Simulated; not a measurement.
Records of electronic-structure calculations.

**Graphene/h-GaN/graphene sandwich (62 atoms): repeated cells from small to large**

The cell holds 62 atoms: 48 C, 7 Ga and 7 N. Cell: a = 8.507 Å, b = 8.507 Å, c = 22.960 Å, α = 90.0°, β = 90.0°, γ = 120.0°. It derives from C and GaN. 12 cells of graphene (a = 2.46 A, strained -0.17 %) and 7 cells of h-GaN (a = 3.21 A, +0.17 %) on one hexagonal cell, twist 49.11 deg; facing atoms 3.5, 3.46 A apart; 16 A of vacuum; displaced by a Gaussian of 0.01 A. Regions: layer 1, 24 atoms (24 C); layer 2, 14 atoms (7 Ga and 7 N); layer 3, 24 atoms (24 C). Vacuum lies along c.

```
method                      : Kohn-Sham DFT, PBE+D4, PAW (set soft_2), plane waves (and 1 further level or step)
program                     : unnamed code
settings of one run         : cutoff 420 eV, 6×6×1 k-mesh, Fermi-Dirac occupations, smearing width 0.05 eV, threads 5, outputs asked (dos, eigenvalues, forces, populations), repeats 1×1×1, PAW set soft 2
cost                        : 9 runs, 4.4 min in all on 1 × NVIDIA H100 80GB HBM3 with 5 threads of AMD EPYC 7R13 (Zen 3), shared host (the runs of this entry)
notes                       : The program’s warnings: device shed. Each time is a single run, so ratios and crossover are rough. The bases also began from different starting densities. The geometry was built by rule, was displaced at random and isn’t relaxed at this level: its force components are 0.50 eV/Å r.m.s. Beside vacuum, support functions can miss their usual error bounds without a warning.
free energy per atom        : -664.9295 eV/atom
r.m.s. force component      : 0.4963 eV/Å
wall time of the 9 DFT runs : 4.4 min
```

Repeating the cell at Γ samples more k-points: in plane waves the energy difference from the dense mesh goes from 170 meV/atom at 62 atoms to 3.91 at 558, and the force difference from 286 to 26 meV/Å. With plane waves, the time grows as the 1.5 power of the atom count between the two largest sizes, 248 and 558 atoms. The smaller run is short enough for fixed overheads to flatten this slope.

[Logs are printed without paths, hosts, clocks, repeated set-up lines and the standing remarks that a program may print on its own settings, such as how far it seeks lower states.]

[Hosts, paths, dates, database ids (printed as entryN), source tags and the programs' standing remarks are cut or masked in the printed files.]
